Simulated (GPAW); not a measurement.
# A Mn chain with one O atom in line: converging a transmission

How do the numerical settings move the conductance of a Mn chain with one O atom in line?

Main program and level: GPAW 26.7.0; GPAW LCAO, PAW setups; Landauer transmission from Green's functions with principal layers (ASE), zero bias.

### Step 1. Set-up

The cell holds 13 atoms: 12 Mn and 1 O. Cell: a = 9.000 Å, b = 9.000 Å, c = 30.880 Å, α = 90.0°, β = 90.0°, γ = 90.0°. Regions: left lead, 6 atoms (6 Mn); channel, 1 atom (1 O); right lead, 6 atoms (6 Mn). Vacuum lies along a and b. The structure is stacked along c, and the current runs across the ab planes.

Structure file:

```cif
data_structure
_symmetry_space_group_name_H-M 'P 1'
_symmetry_Int_Tables_number 1
_cell_length_a 9.0000
_cell_length_b 9.0000
_cell_length_c 30.8798
_cell_angle_alpha 90.000
_cell_angle_beta 90.000
_cell_angle_gamma 90.000
_cell_volume 2501.26
loop_
_atom_site_label
_atom_site_type_symbol
_atom_site_fract_x
_atom_site_fract_y
_atom_site_fract_z
_atom_site_occupancy
Mn1 Mn 0.50000 0.50000 0.04048 1
Mn2 Mn 0.50000 0.50000 0.12144 1
Mn3 Mn 0.50000 0.50000 0.20240 1
Mn4 Mn 0.50000 0.50000 0.28336 1
Mn5 Mn 0.50000 0.50000 0.36432 1
Mn6 Mn 0.50000 0.50000 0.44527 1
O7 O 0.50000 0.50000 0.50000 1
Mn8 Mn 0.50000 0.50000 0.55473 1
Mn9 Mn 0.50000 0.50000 0.63568 1
Mn10 Mn 0.50000 0.50000 0.71664 1
Mn11 Mn 0.50000 0.50000 0.79760 1
Mn12 Mn 0.50000 0.50000 0.87856 1
Mn13 Mn 0.50000 0.50000 0.95952 1
```

### Step 2. The reference run

All settings start at ordinary values; they are then varied in turn, with meshes following the cell where its length changes.

File run.py:

```python
import json
import numpy as np
from ase import Atoms
from ase.transport.calculators import TransportCalculator
from gpaw import GPAW, FermiDirac
from gpaw.lcao.tools import get_lcao_hamiltonian
from scipy.linalg import eigh

# The junction with lead layers at both ends, along the third cell vector
device = Atoms(
    ['Mn', 'Mn', 'Mn', 'Mn', 'Mn', 'Mn', 'O', 'Mn', 'Mn', 'Mn', 'Mn', 'Mn', 'Mn'],
    positions=[
        [4.50000, 4.50000, 1.25000],
        [4.50000, 4.50000, 3.75000],
        [4.50000, 4.50000, 6.25000],
        [4.50000, 4.50000, 8.75000],
        [4.50000, 4.50000, 11.25000],
        [4.50000, 4.50000, 13.75000],
        [4.50000, 4.50000, 15.43990],
        [4.50000, 4.50000, 17.12980],
        [4.50000, 4.50000, 19.62980],
        [4.50000, 4.50000, 22.12980],
        [4.50000, 4.50000, 24.62980],
        [4.50000, 4.50000, 27.12980],
        [4.50000, 4.50000, 29.62980]],
    cell=[[9.0, 0.0, 0.0], [0.0, 9.0, 0.0], [0.0, 0.0, 30.8798]],
    pbc=True,
    magmoms=[4.0, 4.0, 4.0, 4.0, 4.0, 4.0, 0.0, 4.0, 4.0, 4.0, 4.0, 4.0, 4.0])

# One principal layer of the lead: the first 4 atoms of the device
lead = Atoms(
    ['Mn', 'Mn', 'Mn', 'Mn'],
    positions=[
        [4.50000, 4.50000, 1.25000],
        [4.50000, 4.50000, 3.75000],
        [4.50000, 4.50000, 6.25000],
        [4.50000, 4.50000, 8.75000]],
    cell=[[9.0, 0.0, 0.0], [0.0, 9.0, 0.0], [0.0, 0.0, 10.0]],
    pbc=True,
    magmoms=[4.0, 4.0, 4.0, 4.0])

settings = dict(mode='lcao', basis='dzp', xc='LDA', h=0.18,
                occupations=FermiDirac(0.1), maxiter=250,
                mixer=dict(beta=0.05, nmaxold=8, weight=100.0),
                convergence=dict(density=0.0001))
energies = np.arange(-2, 2 + 1e-9, 0.05)
eta = 0.0001
n1, n2 = 1, 1
# k and -k transmit alike, so half of the mesh across the current serves
mesh = [(i, j) for i in range(n1) for j in range(n2) if (i, j) <= (-i % n1, -j % n2)]
weights = np.array([1 if (i, j) == (-i % n1, -j % n2) else 2 for i, j in mesh]) / (n1 * n2)


def ground_state(atoms, size, txt):
    atoms.calc = GPAW(kpts={'size': size, 'gamma': True}, symmetry={'tolerance': 1e-3}, txt=txt, **settings)
    atoms.get_potential_energy()
    return atoms.calc.get_fermi_level()


def blocks(atoms, fermi, points, nz, cells):
    """H - E_F S and S between cell 0 and the cells above it, at each point across the current."""
    kz = np.arange(nz) / nz
    calc = atoms.calc.fixed_density(kpts=[(*k, z) for k in points for z in kz], symmetry='off', txt=None)
    H, S = get_lcao_hamiltonian(calc)
    H = (H - fermi * S).reshape(len(H), len(points), nz, *S.shape[1:])
    S = S.reshape(H.shape[1:])
    phases = [np.exp(-2j * np.pi * kz * R) / nz for R in cells]
    return [(np.einsum('skzij,z->ksij', H, p), np.einsum('kzij,z->kij', S, p)) for p in phases]


def pair(a, b):
    return np.block([[a, b], [b.T.conj(), a]])


def count_channels(h, s, cells, nk=240):
    """Half the number of times that the lead's bands cross each energy, unfolded to its shortest repeat."""
    b = len(h) // cells
    bands = []
    for k in (np.arange(nk + 1) + 0.5) / nk:
        hk, sk = h[:b, :b].copy(), s[:b, :b].copy()
        for R in range(1, cells):
            phase, block = np.exp(2j * np.pi * k * R), slice(R * b, (R + 1) * b)
            hk += h[:b, block] * phase + (h[:b, block] * phase).T.conj()
            sk += s[:b, block] * phase + (s[:b, block] * phase).T.conj()
        bands.append(eigh(hk, sk, eigvals_only=True))
    below = np.array(bands)[:, :, None] < energies
    return (below[1:] != below[:-1]).sum((0, 1)) / 2


fermi_lead = ground_state(lead, (1, 1, 11), 'lead.txt')
fermi_device = ground_state(device, (1, 1, 3), 'device.txt')
T, channels, eigen, tail, misfit, shifts = [], [], [], 0.0, 0.0, []
for first in range(0, len(mesh), 328):
    points = [(i / n1, j / n2) for i, j in mesh[first:first + 328]]
    (H0k, S0k), (H1k, S1k), (H2k, _) = blocks(lead, fermi_lead, points, 5, range(3))
    [(Hk, Sk)] = blocks(device, fermi_device, points, 2, [0])
    tail = max(tail, abs(H2k).max())
    for H0, S0, H1, S1, H, S in zip(H0k, S0k, H1k, S1k, Hk, Sk):
        n = len(S0)
        # Shift the lead onto the potential of the device's first layer
        shift = ((H[:, 0, 0] - H0[:, 0, 0]) / S0[0, 0]).real.mean()
        shifts.append(shift)
        misfit = max(misfit, abs(H[:, :n, :n] - H0 - shift * S0).max())
        Tk, Ck, Ek = [], [], []
        for s in range(len(H)):
            t = s % len(H0)  # a lead without moments serves both spins
            h1, s1 = pair(H0[t] + shift * S0, H1[t] + shift * S1), pair(S0, S1)
            leads = dict(h1=h1, s1=s1, energies=energies, eta=eta, eta1=eta, eta2=eta)
            calc = TransportCalculator(h=H[s], s=S, eigenchannels=0, **leads)
            Tk.append(calc.get_transmission())
            Ck.append(count_channels(h1, s1, 8))
        T.append(Tk)
        channels.append(Ck)
        eigen.append(Ek)
T, channels = np.array(T), np.array(channels)
mean, open_channels = np.einsum('kse,k->se', T, weights), np.einsum('kse,k->se', channels, weights)

print(f'basis functions: device {len(S)}, principal layer {n}')
print(f'Fermi level: lead {fermi_lead:.4f} eV, device {fermi_device:.4f} eV; lead shifted by {np.mean(shifts):.4f} eV')
print(f'largest coupling past the next layer {tail:.2e} eV, largest misfit of the first layer {misfit:.3f} eV')
print('  E-E_F (eV)   ' + 'T up        T down      channels up  channels down')
for e, t, c in zip(energies, mean.T, open_channels.T):
    print(f'{e:10.3f}  ', *[f'{x:11.4e}' for x in t], *[f'{x:9.4f}' for x in c])

kT = 8.617333e-5 * 77
fine = np.linspace(energies[0], energies[-1], 4001)
both = np.exp(np.interp(fine, energies, np.log(np.maximum(mean.sum(0) * 2 / len(mean), 1e-30))))
fermi = lambda mu: 1 / (1 + np.exp(np.clip((fine - mu) / kT, -200, 200)))
slope = fermi(0) * (1 - fermi(0)) / kT
G = np.trapezoid(both * slope, fine) / 2
seebeck = -np.trapezoid(both * slope * fine, fine) / (2 * G * 77) * 1e6
print(f'conductance at 77 K: {G:.5g} G0 a cell; thermopower {seebeck:.4g} uV/K')
bias = [0.1, 0.2, 0.5, 1.0, 1.5, 2.0]
current = [38.74 * np.trapezoid(both * (fermi(V / 2) - fermi(-V / 2)), fine) for V in bias]
for V, I in zip(bias, current):
    print(f'current from the zero-bias T(E) at {V} V: {I:.5g} uA')
zero = abs(energies).argmin()
json.dump(dict(energies=energies.tolist(), T=mean.tolist(), channels=open_channels.tolist(), G=G, seebeck=seebeck,
               bias=bias, current=current, tail=tail, misfit=misfit, shift=np.mean(shifts), n_device=len(S), n_lead=n,
               fermi=[fermi_lead, fermi_device], energy=device.get_potential_energy(),
               moments=device.get_magnetic_moments().tolist(), mesh=mesh, weights=weights.tolist(),
               T_k=T[:, :, zero].tolist(), eigen=np.array(eigen[0]).tolist()), open('result.json', 'w'))
```

The run is started by

```sh
$ OMP_NUM_THREADS=1 OPENBLAS_NUM_THREADS=1 python run.py
```

The log of the run:

```text
basis functions: device 361, principal layer 116
Fermi level: lead -2.4588 eV, device -2.5614 eV; lead shifted by -0.0132 eV
largest coupling past the next layer 1.47e-07 eV, largest misfit of the first layer 0.061 eV
  E-E_F (eV)   T up        T down      [channel counts left out]
    -2.000    2.1321e+00  4.1064e-02
    -1.950    2.0292e+00  4.3029e-02
    -1.900    1.9231e+00  4.4854e-02
    -1.850    1.8157e+00  4.6534e-02
    -1.800    1.6495e+00  4.8069e-02
    -1.750    1.5935e+00  4.9462e-02
    -1.700    1.2304e+00  5.0719e-02
    -1.650    1.3903e+00  5.1848e-02
    -1.600    1.2969e+00  5.2859e-02
    -1.550    1.2065e+00  5.3758e-02
    -1.500    1.1083e+00  5.4556e-02
    -1.450    8.9943e-01  5.5258e-02
    -1.400    7.4473e-01  5.5871e-02
    -1.350    6.3832e-01  5.6401e-02
    -1.300    7.1275e-01  5.6851e-02
    -1.250    8.4511e-01  5.7224e-02
[...]
1.650    3.0231e-01  1.0159e+00
     1.700    2.8511e-01  1.0014e+00
     1.750    2.7395e-01  6.6212e-01
     1.800    2.7149e-01  7.2263e-01
     1.850    2.6771e-01  7.5996e-01
     1.900    2.6277e-01  7.8265e-01
     1.950    2.5685e-01  7.9502e-01
     2.000    2.5011e-01  7.9927e-01
conductance at 77 K: 1.2207 G0 a cell; thermopower -0.227 uV/K
current from the zero-bias T(E) at 0.1 V: 9.5502 uA
current from the zero-bias T(E) at 0.2 V: 17.987 uA
current from the zero-bias T(E) at 0.5 V: 37.944 uA
current from the zero-bias T(E) at 1.0 V: 70.415 uA
current from the zero-bias T(E) at 1.5 V: 105.38 uA
current from the zero-bias T(E) at 2.0 V: 144.17 uA
```

Wall time 3.7 min (1 thread of Arm Neoverse V2, shared host); peak memory 2.1 GiB.

This step gave:

| Property | Result |
| --- | --- |
| conductance | 1.221 G₀ |
| largest coupling past the next principal layer | 1.47e-7 eV |
| largest misfit of the first principal layer | 0.06051 eV |
| shift that aligns the lead | -0.01319 eV |
| basis functions of the junction | 361 |
| basis functions of a principal layer | 116 |
| transmission at the Fermi level, spin up | 0.3526 |
| transmission at the Fermi level, spin down | 2.069 |

Each spin. Table of transmission, zone mean by energy, zero at the Fermi level:

```tsv
energy (eV)	T, spin up	T, spin down
-2.00	2.13	0.0411
-1.85	1.82	0.0465
-1.70	1.23	0.0507
-1.65	1.39	0.0518
-1.60	1.30	0.0529
-1.45	0.899	0.0553
-1.30	0.713	0.0569
-1.15	0.990	0.0578
-1.10	0.997	0.0579
-1.05	0.972	0.0580
-0.90	0.828	0.0580
-0.75	0.686	0.0578
-0.60	0.576	0.0585
-0.50	0.519	0.0606
-0.35	0.453	0.0711
-0.20	0.402	0.124
-0.05	0.363	2.15
0.00	0.353	2.07
0.05	0.343	2.20
0.20	0.316	2.47
0.35	0.293	2.50
0.50	0.271	2.61
0.60	0.259	2.67
0.75	0.304	2.74
0.90	0.354	2.81
1.05	0.376	2.93
1.10	0.377	2.88
1.15	0.376	2.83
1.30	0.366	2.86
1.45	0.348	1.03
1.60	0.317	1.02
1.70	0.285	1.00
1.85	0.268	0.760
2.00	0.250	0.799
```

Not self-consistent under bias; the bias window is split evenly. The current through one cell, from the zero-bias transmission by bias:

```tsv
bias (V)	current through one cell, from the zero-bias transmission (μA)
0.100	9.55
0.200	18.0
0.500	37.9
1.000	70.4
1.500	105
2.000	144
```

Site moment by atom:

```tsv
atom	site moment (μB)
Mn1	4.00
Mn2	3.99
Mn3	3.99
Mn4	4.00
Mn5	4.08
Mn6	4.06
O7	0.09
Mn8	4.06
Mn9	4.08
Mn10	4.00
Mn11	3.99
Mn12	3.99
Mn13	4.00
```

Couplings past the next layer reach 1.5e-7 eV, small enough to drop; the matrix elements of the cell's first layer differ from the bulk lead's by up to 0.061 eV. That layer keeps its own values in the calculation, and only beyond it is the lead taken as perfect. The Fermi levels of lead and junction count from different zeros of potential, one for each periodic cell; with both set to zero, the small remaining shift is what aligns them. By hand: G = 1.221 × 77.48 μS = 94.6 μS, a resistance of 10.6 kΩ; at 0.1 V a linear junction would pass 9.46 μA, and the integral over the bias window gives 9.55 μA.

### Step 3. Varying the k-points along the lead: lead_nz = 2

The lead's own mesh along the current sets its density and potential; where the lead is aligned to the junction's end layer, a rigid shift drops out.

Changes to run.py since step 2:

```diff
@@ -89,3 +89,3 @@
 
-fermi_lead = ground_state(lead, (1, 1, 11), 'lead.txt')
+fermi_lead = ground_state(lead, (1, 1, 2), 'lead.txt')
 fermi_device = ground_state(device, (1, 1, 3), 'device.txt')
```

The log of the run:

```text
basis functions: device 361, principal layer 116
Fermi level: lead -2.4882 eV, device -2.5614 eV; lead shifted by 0.0702 eV
largest coupling past the next layer 1.44e-07 eV, largest misfit of the first layer 0.231 eV
  E-E_F (eV)   T up        T down      channels up  channels down
    -2.000    2.1106e+00  4.1832e-02    4.0000    1.0000
    -1.950    2.0309e+00  3.8912e-02    4.0000    1.0000
    -1.900    1.9605e+00  3.6918e-02    4.0000    1.0000
    -1.850    1.8895e+00  3.5826e-02    4.0000    1.0000
    -1.800    1.7481e+00  3.5577e-02    4.0000    1.0000
    -1.750    1.6330e+00  3.6117e-02    4.0000    1.0000
    -1.700    1.4589e+00  3.7408e-02    4.0000    1.0000
    -1.650    1.3068e+00  3.9425e-02    4.0000    1.0000
    -1.600    1.1905e+00  4.2145e-02    4.0000    1.0000
    -1.550    1.1405e+00  4.5526e-02    4.0000    1.0000
    -1.500    1.1511e+00  4.9492e-02    4.0000    1.0000
    -1.450    9.0981e-01  5.3905e-02    3.0000    1.0000
    -1.400    9.3362e-01  5.8549e-02    3.0000    1.0000
    -1.350    5.7056e-01  6.3126e-02    1.0000    1.0000
    -1.300    7.0855e-01  6.7276e-02    1.0000    1.0000
    -1.250    8.3641e-01  7.0623e-02    1.0000    1.0000
[...]
1.650    2.7154e-01  8.6369e-01    3.0000    2.0000
     1.700    2.5724e-01  8.0941e-01    3.0000    2.0000
     1.750    2.4606e-01  8.0506e-01    3.0000    2.0000
     1.800    2.3965e-01  8.2513e-01    2.0000    2.0000
     1.850    2.4208e-01  5.5936e-01    2.0000    1.0000
     1.900    2.4574e-01  8.1777e-01    2.0000    1.0000
     1.950    2.4989e-01  8.1779e-01    2.0000    1.0000
     2.000    2.5361e-01  8.1642e-01    2.0000    1.0000
conductance at 77 K: 0.69827 G0 a cell; thermopower -27.73 uV/K
current from the zero-bias T(E) at 0.1 V: 5.829 uA
current from the zero-bias T(E) at 0.2 V: 12.73 uA
current from the zero-bias T(E) at 0.5 V: 31.67 uA
current from the zero-bias T(E) at 1.0 V: 64.12 uA
current from the zero-bias T(E) at 1.5 V: 99.267 uA
current from the zero-bias T(E) at 2.0 V: 137.93 uA
```

It took 3.5 min on 1 thread; peak memory 2.1 GiB.

Numbers from this step:

```yaml
conductance: 0.6983 G₀
largest_coupling_past_the_next_principal_layer: 1.44e-7 eV
largest_misfit_of_the_first_principal_layer: 0.2310 eV
shift_that_aligns_the_lead: 0.07018 eV
transmission_at_the_fermi_level_spin_up: 0.3487
lead_channels_spin_up: 1
transmission_at_the_fermi_level_spin_down: 1.031
lead_channels_spin_down: 2
```

Each spin. The transmission, zone mean by energy, zero at the Fermi level:

```tsv
energy (eV)	T, spin up	T, spin down
-2.00	2.11	0.0418
-1.90	1.96	0.0369
-1.80	1.75	0.0356
-1.70	1.46	0.0374
-1.55	1.14	0.0455
-1.45	0.910	0.0539
-1.35	0.571	0.0631
-1.25	0.836	0.0706
-1.15	0.986	0.0737
-1.10	0.998	0.0733
-1.05	0.977	0.0716
-0.90	0.833	0.0619
-0.80	0.730	0.0549
-0.70	0.641	0.0493
-0.60	0.569	0.0462
-0.50	0.510	0.0462
-0.40	0.463	0.0510
-0.25	0.409	0.0825
-0.15	0.379	0.218
-0.05	0.358	0.288
0.00	0.349	1.03
0.05	0.340	2.50
0.15	0.325	2.16
0.25	0.311	2.53
0.40	0.293	2.53
0.50	0.280	2.51
0.60	0.266	2.63
0.70	0.555	2.76
0.80	0.331	2.81
0.90	0.316	2.80
1.05	0.343	2.77
1.15	0.379	2.95
1.25	0.403	2.81
1.30	0.405	1.54
1.35	0.391	1.07
1.45	0.354	1.00
1.55	0.309	0.967
1.70	0.257	0.809
1.80	0.240	0.825
1.90	0.246	0.818
2.00	0.254	0.816
```

Crossings of the lead's bands, unfolded to its shortest repeat. The open channels, zone mean by energy, zero at the Fermi level:

```tsv
energy (eV)	channels, spin up	channels, spin down
-2.00	4	1
-1.90	4	1
-1.80	4	1
-1.70	4	1
-1.55	4	1
-1.45	3	1
-1.35	1	1
-1.25	1	1
-1.15	1	1
-1.05	1	1
-0.90	1	1
-0.80	1	1
-0.70	1	1
-0.60	1	1
-0.50	1	1
-0.40	1	1
-0.25	1	1
-0.15	1	1
-0.05	1	1
0.00	1	2
0.05	1	4
0.15	1	4
0.25	1	4
0.40	1	4
0.50	1	4
0.60	1	4
0.70	3	4
0.80	3	4
0.90	3	4
1.05	3	6
1.15	3	6
1.25	3	6
1.35	3	6
1.45	3	6
1.55	3	2
1.70	3	2
1.80	2	2
1.90	2	1
2.00	2	1
```

Not self-consistent under bias; the bias window is split evenly. The current through one cell, from the zero-bias transmission by bias:

```tsv
bias (V)	current through one cell, from the zero-bias transmission (μA)
0.100	5.83
0.200	12.7
0.500	31.7
1.000	64.1
1.500	99.3
2.000	138
```

The conductance, 0.698 G₀, lies 43 % below that of the base run. At -0.05 eV T drops to or jumps from 0.323 where the lead's channel count changes: a band edge of the lead lies in the thermal window, and enters the average.

### Step 4. Varying the k-points along the lead: lead_nz = 4

Changes to run.py since step 3:

```diff
@@ -89,3 +89,3 @@
 
-fermi_lead = ground_state(lead, (1, 1, 2), 'lead.txt')
+fermi_lead = ground_state(lead, (1, 1, 4), 'lead.txt')
 fermi_device = ground_state(device, (1, 1, 3), 'device.txt')
```

The log of the run:

```text
basis functions: device 361, principal layer 116
Fermi level: lead -2.4958 eV, device -2.5614 eV; lead shifted by 0.0186 eV
largest coupling past the next layer 1.45e-07 eV, largest misfit of the first layer 0.078 eV
  E-E_F (eV)   T up        T down      channels up  channels down
    -2.000    2.1285e+00  4.0955e-02    4.0000    1.0000
    -1.950    2.0348e+00  4.2685e-02    4.0000    1.0000
    -1.900    1.9384e+00  4.4311e-02    4.0000    1.0000
    -1.850    1.8310e+00  4.5829e-02    4.0000    1.0000
    -1.800    1.7790e+00  4.7236e-02    4.0000    1.0000
    -1.750    1.6032e+00  4.8532e-02    4.0000    1.0000
    -1.700    1.5297e+00  4.9719e-02    4.0000    1.0000
    -1.650    1.3434e+00  5.0802e-02    4.0000    1.0000
    -1.600    1.2429e+00  5.1786e-02    4.0000    1.0000
    -1.550    1.1761e+00  5.2678e-02    4.0000    1.0000
    -1.500    1.1235e+00  5.3484e-02    4.0000    1.0000
    -1.450    9.4804e-01  5.4210e-02    4.0000    1.0000
    -1.400    8.2271e-01  5.4863e-02    3.0000    1.0000
    -1.350    5.7043e-01  5.5445e-02    1.0000    1.0000
    -1.300    7.1414e-01  5.5960e-02    1.0000    1.0000
    -1.250    8.4431e-01  5.6409e-02    1.0000    1.0000
[...]
1.650    2.8386e-01  9.5956e-01    3.0000    2.0000
     1.700    2.6928e-01  7.6123e-01    3.0000    2.0000
     1.750    2.5604e-01  6.5942e-01    3.0000    1.0000
     1.800    2.5171e-01  7.1151e-01    2.0000    1.0000
     1.850    2.5181e-01  7.5379e-01    2.0000    1.0000
     1.900    2.5223e-01  7.7727e-01    2.0000    1.0000
     1.950    2.5249e-01  7.9074e-01    2.0000    1.0000
     2.000    2.5207e-01  7.9736e-01    2.0000    1.0000
conductance at 77 K: 1.2491 G0 a cell; thermopower -7.639 uV/K
current from the zero-bias T(E) at 0.1 V: 9.4101 uA
current from the zero-bias T(E) at 0.2 V: 18.057 uA
current from the zero-bias T(E) at 0.5 V: 38.025 uA
current from the zero-bias T(E) at 1.0 V: 70.724 uA
current from the zero-bias T(E) at 1.5 V: 105.74 uA
current from the zero-bias T(E) at 2.0 V: 144.5 uA
```

It took 3.5 min on 1 thread; peak memory 2.1 GiB.

Numbers from this step:

```
conductance                                    : 1.249 G₀
largest coupling past the next principal layer : 1.45e-7 eV
largest misfit of the first principal layer    : 0.07815 eV
shift that aligns the lead                     : 0.01856 eV
transmission at the Fermi level, spin up       : 0.3486
transmission at the Fermi level, spin down     : 2.193
lead channels, spin down                       : 4
```

Each spin. The transmission, zone mean by energy, zero at the Fermi level:

```tsv
energy (eV)	T, spin up	T, spin down
-2.000	2.13	0.0410
-1.800	1.78	0.0472
-1.600	1.24	0.0518
-1.400	0.823	0.0549
-1.200	0.939	0.0568
-1.100	0.997	0.0574
-1.000	0.934	0.0577
-0.800	0.733	0.0578
-0.600	0.575	0.0589
-0.400	0.468	0.0672
-0.200	0.391	0.133
0.000	0.349	2.19
0.200	0.315	2.44
0.400	0.289	2.55
0.600	0.263	2.65
0.800	0.332	2.78
1.000	0.347	2.89
1.200	0.385	2.92
1.300	0.387	1.82
1.400	0.366	1.03
1.600	0.300	1.02
1.800	0.252	0.712
2.000	0.252	0.797
```

Crossings of the lead's bands, unfolded to its shortest repeat. Open channels, zone mean against energy, zero at the Fermi level:

```tsv
energy (eV)	channels, spin up	channels, spin down
-2.00	4	1
-1.90	4	1
-1.80	4	1
-1.70	4	1
-1.55	4	1
-1.45	4	1
-1.35	1	1
-1.25	1	1
-1.15	1	1
-1.05	1	1
-0.90	1	1
-0.80	1	1
-0.70	1	1
-0.60	1	1
-0.50	1	1
-0.40	1	1
-0.25	1	1
-0.15	1	1
-0.05	1	4
0.00	1	4
0.05	1	4
0.15	1	4
0.25	1	4
0.40	1	4
0.50	1	4
0.60	1	4
0.70	3	4
0.80	3	4
0.90	3	4
1.05	3	6
1.15	3	6
1.25	3	6
1.35	3	6
1.45	3	4
1.55	3	2
1.70	3	2
1.80	2	1
1.90	2	1
2.00	2	1
```

Not self-consistent under bias; the bias window is split evenly. Table of current through one cell, from the zero-bias transmission by bias:

```tsv
bias (V)	current through one cell, from the zero-bias transmission (μA)
0.100	9.41
0.200	18.1
0.500	38.0
1.000	70.7
1.500	106
2.000	144
```

The conductance, 1.25 G₀, lies 2.3 % above that of the base run.

[end of part 1 of 4]

[Logs are printed without paths, hosts, clocks, repeated set-up lines and the standing remarks that a program may print on its own settings, such as how far it seeks lower states.]

[Hosts, paths, dates, database ids (printed as entryN), source tags and the programs' standing remarks are cut or masked in the printed files.]
